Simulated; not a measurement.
# H on Cu(111): change of the work function, part 3 of 4

Aim: the work function of Cu(111) at several coverages of H (fcc site), and the dipole that each adsorbate carries.

Plane-wave DFT, PBE, built-in PAW.

So far, work function, upper face (eV): step 2 (the clean slab) 4.79; step 3 (37 atoms, coverage 0.111 ML, cell 3x3) 4.78.

## (4) The covered slab, k-mesh 6×6×1, coverage 0.25 ML

System of this step: Cu16H (H/Cu(111)). The cell holds 17 atoms: 16 Cu and 1 H. Cell: a = 5.105 Å, b = 5.105 Å, c = 25.057 Å, α = 90.0°, β = 90.0°, γ = 60.0°. Vacuum lies along c.

Another coverage, to see how the dipoles act on each other as their distance changes.

input.yaml reads:

```yaml
crystal:
  lattice:
    - [5.1053109602, 1.0e-10, 0.0]
    - [2.5526554801, 4.4213289858, 0.0]
    - [0.0, 0.0, 25.0568728907]
  atoms:
    - { symbol: Cu, position: [0.0, 0.0, 0.3591828892] }
    - { symbol: Cu, position: [0.1666666667, 0.1666666667, 0.4423630403] }
    - { symbol: Cu, position: [0.3333333333, 0.3333333333, 0.5255431914] }
    - { symbol: Cu, position: [0.0, 0.0, 0.6087233424] }
    - { symbol: Cu, position: [0.0, 0.5, 0.3591828892] }
    - { symbol: Cu, position: [0.1666666667, 0.6666666667, 0.4423630403] }
    - { symbol: Cu, position: [0.3333333333, 0.8333333333, 0.5255431914] }
    - { symbol: Cu, position: [0.0, 0.5, 0.6087233424] }
    - { symbol: Cu, position: [0.5, 0.0, 0.3591828892] }
    - { symbol: Cu, position: [0.6666666667, 0.1666666667, 0.4423630403] }
    - { symbol: Cu, position: [0.8333333333, 0.3333333333, 0.5255431914] }
    - { symbol: Cu, position: [0.5, 0.0, 0.6087233424] }
    - { symbol: Cu, position: [0.5, 0.5, 0.3591828892] }
    - { symbol: Cu, position: [0.6666666667, 0.6666666667, 0.4423630403] }
    - { symbol: Cu, position: [0.8333333333, 0.8333333333, 0.5255431914] }
    - { symbol: Cu, position: [0.5, 0.5, 0.6087233424] }
    - { symbol: H, position: [0.1666666667, 0.1666666667, 0.6408171108] }
kpoints:
  mp_grid: { grid: [6, 6, 1] }
hamiltonian:
  xc: pbe
scf:
  occupations: { method: fermi_dirac, width: 0.1 }
  convergence: { dr2_threshold: 1.0e-08 }
efield:
  axis: 3
  dipole_correction: true
  ramp_position: 0.97
  ramp_width: 0.06
relax:
  f_tol: 0.02
  max_steps: 60
  constraints: [{ sites: [0, 1, 4, 5, 8, 9, 12, 13] }]
output:
  dos: { projected: true, e_range: [-8, 4] }
  write_potential: true
  write_density: true
  volumetric_format: npy
  elf: true
```

The run is started by

```sh
$ dft run input.yaml --threads 4 --pin off --max-ram 16384MiB --backend cpu --events-out ev --progress --plain --runs-dir out
```

Numbers of over 12 decimals in the logs are rounded to 6 here.

The program printed:

```text
[...]
Crystal: 17 atoms, lattice volume = 565.590 Å³
Basis set: ecut = 420 eV, 11129 PW (Γ), exchange–correlation on 72×72×360 points (8 copies of the dense FFT grid, shifted against one another)
Bands: 183, of which v1, the nominal top of the filled ones, is band 153 counted from 1 (152 counted from 0)
Symmetry: 6 space group operations
[...]
k-points: 7 of 36 (time reversal used)
[...]
SCF iter   1: F=—  HF=-106015.114877 eV  |F-HF|=—  |Δ(HF+E_count)|=         —  Δρ=1.71e-3  dr2=9.09e-2  ethr=1.77e-3  p=0.030 e·Å  D=9.47e-3 V/Å  ΔV_dip=-0.24 eV  dr2_dipole=1.20e-2  V_vac-E_F(+/−)=4.47/4.71 eV  ⟨swp⟩=6.9  Hψ=5217  notcnv=0  defer=76
[...]
SCF iter  12: F=-106015.132543 eV  HF=-106015.132543 eV  |F-HF|=1.08e-7  |Δ(HF+E_count)|=   7.23e-8  Δρ=9.19e-7  dr2=7.25e-9  ethr=3.28e-12  p=0.009 e·Å  D=2.90e-3 V/Å  ΔV_dip=-0.07 eV  dr2_dipole=1.95e-12  V_vac-E_F(+/−)=4.72/4.79 eV  ⟨swp⟩=15.9  Hψ=10603  notcnv=0
SCF 1 converged in 12 iterations: F = -106015.132543 eV  dr2 = 7.25e-9
[...]
relax step   1: F+E_penalty+E_count = -106015.13254274 eV  Δ(F+E_penalty+E_count) = +0.000e0 eV  max|allowed force component| = 4.750e-1 eV/Å  Δτ_max = 0.0000 Å  (12 SCF iters, accepted)
[...]
SCF iter  10: F=-106015.162432 eV  HF=-106015.162432 eV  |F-HF|=1.21e-7  |Δ(HF+E_count)|=   1.20e-7  Δρ=1.53e-6  dr2=8.45e-9  ethr=3.28e-12  p=0.008 e·Å  D=2.47e-3 V/Å  ΔV_dip=-0.06 eV  dr2_dipole=7.11e-12  V_vac-E_F(+/−)=4.74/4.80 eV  ⟨swp⟩=11.6  Hψ=9860  notcnv=0
SCF 2 converged in 10 iterations: F = -106015.162432 eV  dr2 = 8.45e-9
relax step   2: F+E_penalty+E_count = -106015.16243173 eV  Δ(F+E_penalty+E_count) = -2.989e-2 eV  max|allowed force component| = 2.682e-1 eV/Å  Δτ_max = 0.0593 Å  (10 SCF iters, accepted)
SCF iter   1: F=—  HF=-106015.193325 eV  |F-HF|=—  |Δ(HF+E_count)|=         —  Δρ=2.96e-3  dr2=2.93e-2  ethr=7.65e-5  p=0.008 e·Å  D=2.47e-3 V/Å  ΔV_dip=-0.06 eV  dr2_dipole=5.78e-8  V_vac-E_F(+/−)=4.75/4.81 eV  ⟨swp⟩=4.0  Hψ=3015  notcnv=0  defer=118
[...]
SCF iter  12: F=-106015.183147 eV  HF=-106015.183147 eV  |F-HF|=2.83e-8  |Δ(HF+E_count)|=   7.61e-8  Δρ=6.98e-7  dr2=1.96e-9  ethr=3.28e-12  p=0.005 e·Å  D=1.70e-3 V/Å  ΔV_dip=-0.04 eV  dr2_dipole=1.90e-11  V_vac-E_F(+/−)=4.77/4.81 eV  ⟨swp⟩=9.4  Hψ=8378  notcnv=0
SCF 3 converged in 12 iterations: F = -106015.183147 eV  dr2 = 1.96e-9
relax step   3: F+E_penalty+E_count = -106015.18314681 eV  Δ(F+E_penalty+E_count) = -2.072e-2 eV  max|allowed force component| = 4.265e-2 eV/Å  Δτ_max = 0.1006 Å  (12 SCF iters, accepted)
SCF iter   1: F=—  HF=-106015.184353 eV  |F-HF|=—  |Δ(HF+E_count)|=         —  Δρ=5.94e-4  dr2=1.02e-3  ethr=2.01e-6  p=0.005 e·Å  D=1.70e-3 V/Å  ΔV_dip=-0.04 eV  dr2_dipole=6.75e-7  V_vac-E_F(+/−)=4.77/4.81 eV  ⟨swp⟩=3.0  Hψ=3317  notcnv=0  defer=118
[...]
SCF iter   9: F=-106015.183596 eV  HF=-106015.183596 eV  |F-HF|=2.72e-8  |Δ(HF+E_count)|=   3.91e-9  Δρ=1.05e-6  dr2=4.78e-9  ethr=3.28e-12  p=0.006 e·Å  D=1.76e-3 V/Å  ΔV_dip=-0.04 eV  dr2_dipole=2.78e-14  V_vac-E_F(+/−)=4.76/4.81 eV  ⟨swp⟩=8.3  Hψ=8893  notcnv=0
SCF 4 converged in 9 iterations: F = -106015.183596 eV  dr2 = 4.78e-9
relax step   4: F+E_penalty+E_count = -106015.18359565 eV  Δ(F+E_penalty+E_count) = -4.488e-4 eV  max|allowed force component| = 8.002e-3 eV/Å  Δτ_max = 0.0114 Å  (9 SCF iters, accepted)
[...]
SCF converged after 9 iterations
Free energy (F): -106015.183596 eV
[...]
Internal energy: -106014.981597 eV  (E = F + TS)
E sigma→0 (E₀):  -106015.082596 eV
Entropy (-TS):   -0.201999 eV (-11.882 meV/atom)
Fermi energy:    2.499144 eV
Dipole field:    D = 0.001761 V/Å  (p = 0.005505 e·Å, saw-weighted, corrected)
Work function:   Φ+ = 4.7649 eV   Φ− = 4.8091 eV
[...]
--- Forces (eV/Å), atoms counted from 1 ---
  atom   1  Cu     0.00072848     0.00042059    -0.00768271
  atom   2  Cu    -0.00000000    -0.00000000     0.00142434
  atom   3  Cu     0.00007396     0.00004270    -0.00142270
  atom   4  Cu    -0.00327223    -0.00188922    -0.00484390
  atom   5  Cu     0.00000000    -0.00084118    -0.00768271
  atom   6  Cu    -0.07440231     0.04295619     0.00745204
  atom   7  Cu     0.00000000    -0.00008540    -0.00142270
  atom   8  Cu    -0.00000000     0.00377845    -0.00484390
  atom   9  Cu    -0.00072848     0.00042059    -0.00768271
  atom  10  Cu     0.00000000    -0.08591239     0.00745204
  atom  11  Cu    -0.00007396     0.00004270    -0.00142270
  atom  12  Cu     0.00327223    -0.00188922    -0.00484390
  atom  13  Cu     0.00000000    -0.00000000     0.00765904
  atom  14  Cu     0.07440231     0.04295619     0.00745204
  atom  15  Cu     0.00000000     0.00000000    -0.00341293
  atom  16  Cu     0.00000000    -0.00000000     0.00584367
  atom  17  H      0.00000000    -0.00000000     0.00800156
  max |Σ_I F_I| component: 2.39e-5 eV/Å
--- Band table (eV; the first three rows and the last of 7) ---
  k-point 0: bands = [... 149 lower, 2.2305, 2.2305, 2.2359, 2.8611, 3.2296, 3.2296, 3.5088, 3.8033, ... 26 higher]
  k-point 1: bands = [... 149 lower, 1.7918, 2.1595, 2.2983, 2.4586, 2.8862, 2.9563, 3.1331, 3.7599, ... 26 higher]
  k-point 2: bands = [... 149 lower, 1.7101, 2.1764, 2.3468, 2.3632, 2.8020, 2.9019, 3.5341, 4.0572, ... 26 higher]
  k-point 6: bands = [... 149 lower, 0.8718, 1.5007, 1.7904, 1.7971, 3.1331, 3.8228, 3.8363, 5.3422, ... 26 higher]
--- Relaxed structure (4 steps of the walk, 4 accepted, 0 SCFs on fresh bases) ---
  F+E_penalty+E_count = -106015.18359565 eV   max|allowed force component| = 8.002e-3 eV/Å
  atoms:
[...]
- { symbol: Cu, position: [0.166667, 0.166667, 0.442363] }
    - { symbol: Cu, position: [0.333261, 0.333261, 0.524693] }
    - { symbol: Cu, position: [0.000350982, 0.000350982, 0.610237] }
    - { symbol: Cu, position: [0.0, 0.5, 0.3591828892] }
    - { symbol: Cu, position: [0.166667, 0.666667, 0.442363] }
    - { symbol: Cu, position: [0.333261, 0.833477, 0.524693] }
    - { symbol: Cu, position: [0.000350982, 0.499298, 0.610237] }
    - { symbol: Cu, position: [0.5, -1.7959490104087922e-17, 0.3591828892] }
    - { symbol: Cu, position: [0.666667, 0.166667, 0.442363] }
    - { symbol: Cu, position: [0.833477, 0.333261, 0.524693] }
    - { symbol: Cu, position: [0.499298, 0.000350982, 0.610237] }
    - { symbol: Cu, position: [0.500000, 0.500000, 0.3591828892] }
    - { symbol: Cu, position: [0.666667, 0.666667, 0.442363] }
    - { symbol: Cu, position: [0.833333, 0.833333, 0.528191] }
    - { symbol: Cu, position: [0.500000, 0.500000, 0.606383] }
    - { symbol: H, position: [0.166667, 0.166667, 0.647042] }
```

Elapsed: 94 s, on 4 threads of Arm Neoverse V2, shared host; peak memory 2.6 GiB.

The steps of the relaxation:

```csv
step,energy less that of the first step (eV),largest force component (eV/Å)
1,0.0000,0.4750
2,-0.0299,0.2682
3,-0.0506,0.0427
4,-0.0511,0.0080
```

The run keeps the 6 symmetry operations that it works with, so distortions that break them were not tested.

The atoms that moved most (Å):

```csv
atom,dx,dy,dz,length
H17,0.000,0.000,0.156,0.156
Cu15,0.000,0.000,0.066,0.066
Cu16,0.000,0.000,-0.059,0.059
Cu12,-0.003,0.002,0.038,0.038
Cu8,0.000,-0.003,0.038,0.038
Cu4,0.003,0.002,0.038,0.038
Cu7,0.000,0.001,-0.021,0.021
Cu3,-0.001,0.000,-0.021,0.021
```

The relaxed structure:

```
Cu H
1.0
     5.10531    0.00000    0.00000
     2.55266    4.42133    0.00000
     0.00000    0.00000   25.05687
Cu H
16 1
Direct
  0.00000 0.00000 0.35918
  0.16667 0.16667 0.44236
  0.33326 0.33326 0.52469
  0.00035 0.00035 0.61024
  0.00000 0.50000 0.35918
  0.16667 0.66667 0.44236
  0.33326 0.83348 0.52469
  0.00035 0.49930 0.61024
  0.50000 0.00000 0.35918
  0.66667 0.16667 0.44236
  0.83348 0.33326 0.52469
  0.49930 0.00035 0.61024
  0.50000 0.50000 0.35918
  0.66667 0.66667 0.44236
  0.83333 0.83333 0.52819
  0.50000 0.50000 0.60638
  0.16667 0.16667 0.64704
```

This step gave:

- energy at zero smearing: -106015.0826 eV
- work function, upper face: 4.765 eV
- work function, lower face: 4.809 eV
- dipole along the normal: 0.005505 e·Å
- step between the vacuum levels: -0.04414 eV

The density of states has structure finer than the step of the table below, so its rows give means over 0.25 eV, whole bins alone (the curve runs from -8 to 1.98 eV). Peaks (eV: height): -2.890: 108, -2.740: 108, -2.680: 67.6, -2.350: 82.7, -1.980: 80.4, -1.740: 90.2, -1.680: 115.

The density of states by energy, zero at the Fermi level; means over each step:

```csv
energy (eV),density of states (states/eV a cell)
-7.75,2.24
-7.50,3.22
-7.25,2.28
-7.00,2.47
-6.75,1.05
-6.50,4.17
-6.25,4.02
-6.00,3.19
-5.75,1.56
-5.50,5.68
-5.25,7.54
-5.00,5.68
-4.75,17.0
-4.50,14.4
-4.25,30.7
-4.00,29.2
-3.75,27.8
-3.50,30.4
-3.25,38.4
-3.00,65.2
-2.75,73.3
-2.50,43.3
-2.25,52.5
-2.00,67.7
-1.75,73.2
-1.50,47.2
-1.25,9.78
-1.00,7.75
-0.75,6.54
-0.50,5.24
-0.25,5.43
0.00,6.60
0.25,3.54
0.50,6.31
0.75,3.74
1.00,3.97
1.25,5.14
1.50,4.76
1.75,4.77
```

Projected DOS per atom over height of the atomic layer and energy from the Fermi level. Layers: Cu4 Cu4 Cu4 Cu4 H from below.

Ten even steps from '0' (0.05 states/eV) to '9' (5.05 states/eV), each cell a mean:
```
00000
00000
00000
00000
00000
00000
00000
44420
97880
75570
96690
45550
34440
24420
12210
00000
00000
00000
00000
00000
00000
00000
```
Columns: height of the atomic layer (Å) from 9 to 16.2 (not evenly spaced); rows upwards: energy from the Fermi level (eV) from -7.96 to 1.95.

Valence density in the ca plane at fractional y = 0.167, with atoms of Cu and H within 0.2 Å of it. It is the smooth field of the valence electrons, not physical close to the nuclei.

Ten steps, logarithmic in the rise over the least value, from '0' (0 e/Å³) to '9' (41 e/Å³), each cell a mean:
```
00123210111001232111232100000000000000000000
00122110111101232111222100000000000000000000
00011111244211111101111000000000000000000000
00001111588410111000010000000000000000000000
00000012699510000000000000000000000000000000
00011111577410111000110000000000000000000000
00112111233111111101121000000000000000000000
00123210111001232111232100000000000000000000
00122110111101232111222100000000000000000000
00011111244211111101111110000000000000000000
00001011588411111000011210000000000000000000
00000012699510000000011221000000000000000000
00011111577411111000111210000000000000000000
00112111233111111101121100000000000000000000
```
Columns run along c (16.0 Å, from fractional 0.31 to 0.95 of the cell), rows up along a (5.1 Å). Atoms in or near the plane, at fractional coordinates: Cu at (0.44, 0.17), Cu at (0.44, 0.67), H at (0.65, 0.17).

ELF in the ca plane at fractional y = 0.167, with atoms of Cu and H within 0.2 Å of it. It is the smooth field of the valence electrons, not physical close to the nuclei.

Ten even steps from '0' (0.00) to '9' (0.99), each cell a mean:
```
11111112222221111121111122100000000000000000
11111112111221111121111111000000000000000000
12111121122122111121111111000000000000000000
22222221255212222222222221000000000000000000
22222221377212222222222221000000000000000000
12222221244212222222222221000000000000000000
11111121111122111121111111000000000000000000
11111112222221111121111111000000000000000000
11111112211221111121111122100000000000000000
12111121122122111121112466420000000000000000
22222221255212222221126999741000000000000000
22222221377212222221237999841000000000000000
12222221244212222221125899731000000000000000
11111121111122111121112355310000000000000000
```
Columns run along c (16.0 Å, from fractional 0.31 to 0.95 of the cell), rows up along a (5.1 Å). Atoms in or near the plane, at fractional coordinates: Cu at (0.44, 0.17), Cu at (0.44, 0.67), H at (0.65, 0.17).

Electrostatic potential energy in the ca plane at fractional y = 0.167, with atoms of Cu and H within 0.2 Å of it. With pseudopotentials it is smooth inside the atoms' cores, unlike the true potential.

Values in eV, 8 rows by 16 columns, each cell a mean:
```
  3 -16   1   1   2 -15  -2 -13  -3   7   7   7   7   7   7   7
  5  -3   0 -23  -4  -3   2  -2   2   7   7   7   7   7   7   7
  6   3  -4 -37 -12   3   5   4   5   7   7   7   7   7   7   7
  5  -3   0 -24  -4  -2   3  -2   2   7   7   7   7   7   7   7
  3 -16   1   1   2 -15  -2 -13  -3   7   7   7   7   7   7   7
  5  -3   0 -23  -4  -3   2  -2  -2   6   7   7   7   7   7   7
  6   3  -4 -37 -12   3   5   3 -18   3   7   7   7   7   7   7
  5  -3   0 -24  -4  -2   3  -2  -2   6   7   7   7   7   7   7
```
Columns run along c (16.0 Å, from fractional 0.31 to 0.95 of the cell; values clipped at the 3rd and 97th percentile), rows up along a (5.1 Å). Atoms in or near the plane, at fractional coordinates: Cu at (0.44, 0.17), Cu at (0.44, 0.67), H at (0.65, 0.17).

The relaxation took 4 steps and lowered the energy by 0.051 eV; the largest force on the free atoms ends at 0.0080 eV/Å.

By hand: a sheet of dipoles makes a step −p/(ε₀A) in the electron's potential. With e/ε₀ = 180.95 V·Å, p = 0.005505 e·Å and A = 22.57 Å², that is −180.95 × (0.005505) / 22.57 = -0.044 eV, and the two vacuum levels of the run differ by -0.044 eV.

The covered face has 4.76 eV, -0.02 eV against the clean one; the bare back face has moved by +0.02 eV, a measure of how thin the slab is.

## (5) The covered slab, k-mesh 6×6×1, coverage 0.5 ML

System of this step: Cu8H (H/Cu(111)). The cell holds 18 atoms: 16 Cu and 2 H. Its edges and angles: a = 5.105 Å, b = 5.105 Å, c = 25.057 Å, α = 90.0°, β = 90.0°, γ = 60.0°. Vacuum lies along c.

Another coverage, to see how the dipoles act on each other as their distance changes.

input.yaml: that of step 4 with these lines changed.

```diff
@@ -23,2 +23,3 @@
     - { symbol: H, position: [0.1666666667, 0.1666666667, 0.6408171108] }
+    - { symbol: H, position: [0.6666666667, 0.1666666667, 0.6408171108] }
 kpoints:
```

The program printed:

```text
[...]
Crystal: 18 atoms, lattice volume = 565.590 Å³
Basis set: ecut = 420 eV, 11129 PW (Γ), exchange–correlation on 72×72×360 points (8 copies of the dense FFT grid, shifted against one another)
Bands: 184, of which v1, the nominal top of the filled ones, is band 153 counted from 1 (152 counted from 0)
Symmetry: 4 space group operations
[...]
- { symbol: Cu, position: [0.500000, 0.500000, 0.3591828892] }
    - { symbol: Cu, position: [0.666667, 0.6666666667, 0.442363] }
    - { symbol: Cu, position: [0.834017, 0.831966, 0.527494] }
    - { symbol: Cu, position: [0.503199, 0.493602, 0.608150] }
    - { symbol: H, position: [0.167983, 0.164034, 0.647120] }
    - { symbol: H, position: [0.667983, 0.164034, 0.647120] }
[key lines of the parts left out:]
SCF converged after 10 iterations
Free energy (F): -106031.206166 eV
Fermi energy:    2.491765 eV
Dipole field:    D = 0.000735 V/Å  (p = 0.002297 e·Å, saw-weighted, corrected)
Work function:   Φ+ = 4.8296 eV   Φ− = 4.8480 eV
```

The job ended after 2.9 min (4 threads; peak memory 2.9 GiB).

[end of part 3 of 4]

[Logs are printed without paths, hosts, clocks, repeated set-up lines and the standing remarks that a program may print on its own settings, such as how far it seeks lower states.]

[Hosts, paths, dates, database ids (printed as entryN), source tags and the programs' standing remarks are cut or masked in the printed files.]

[Maps of the electrostatic potential energy from the program leave out the sawtooth potential of an applied field or a dipole correction, so their vacuum need not be flat; planar profiles and work functions include it.]

[The density of states shown here was stored with 400 of the rows of the run's finer table, so its peaks can read low, often by over a quarter, or be missed, and its means over a window can be off by a tenth or more.]
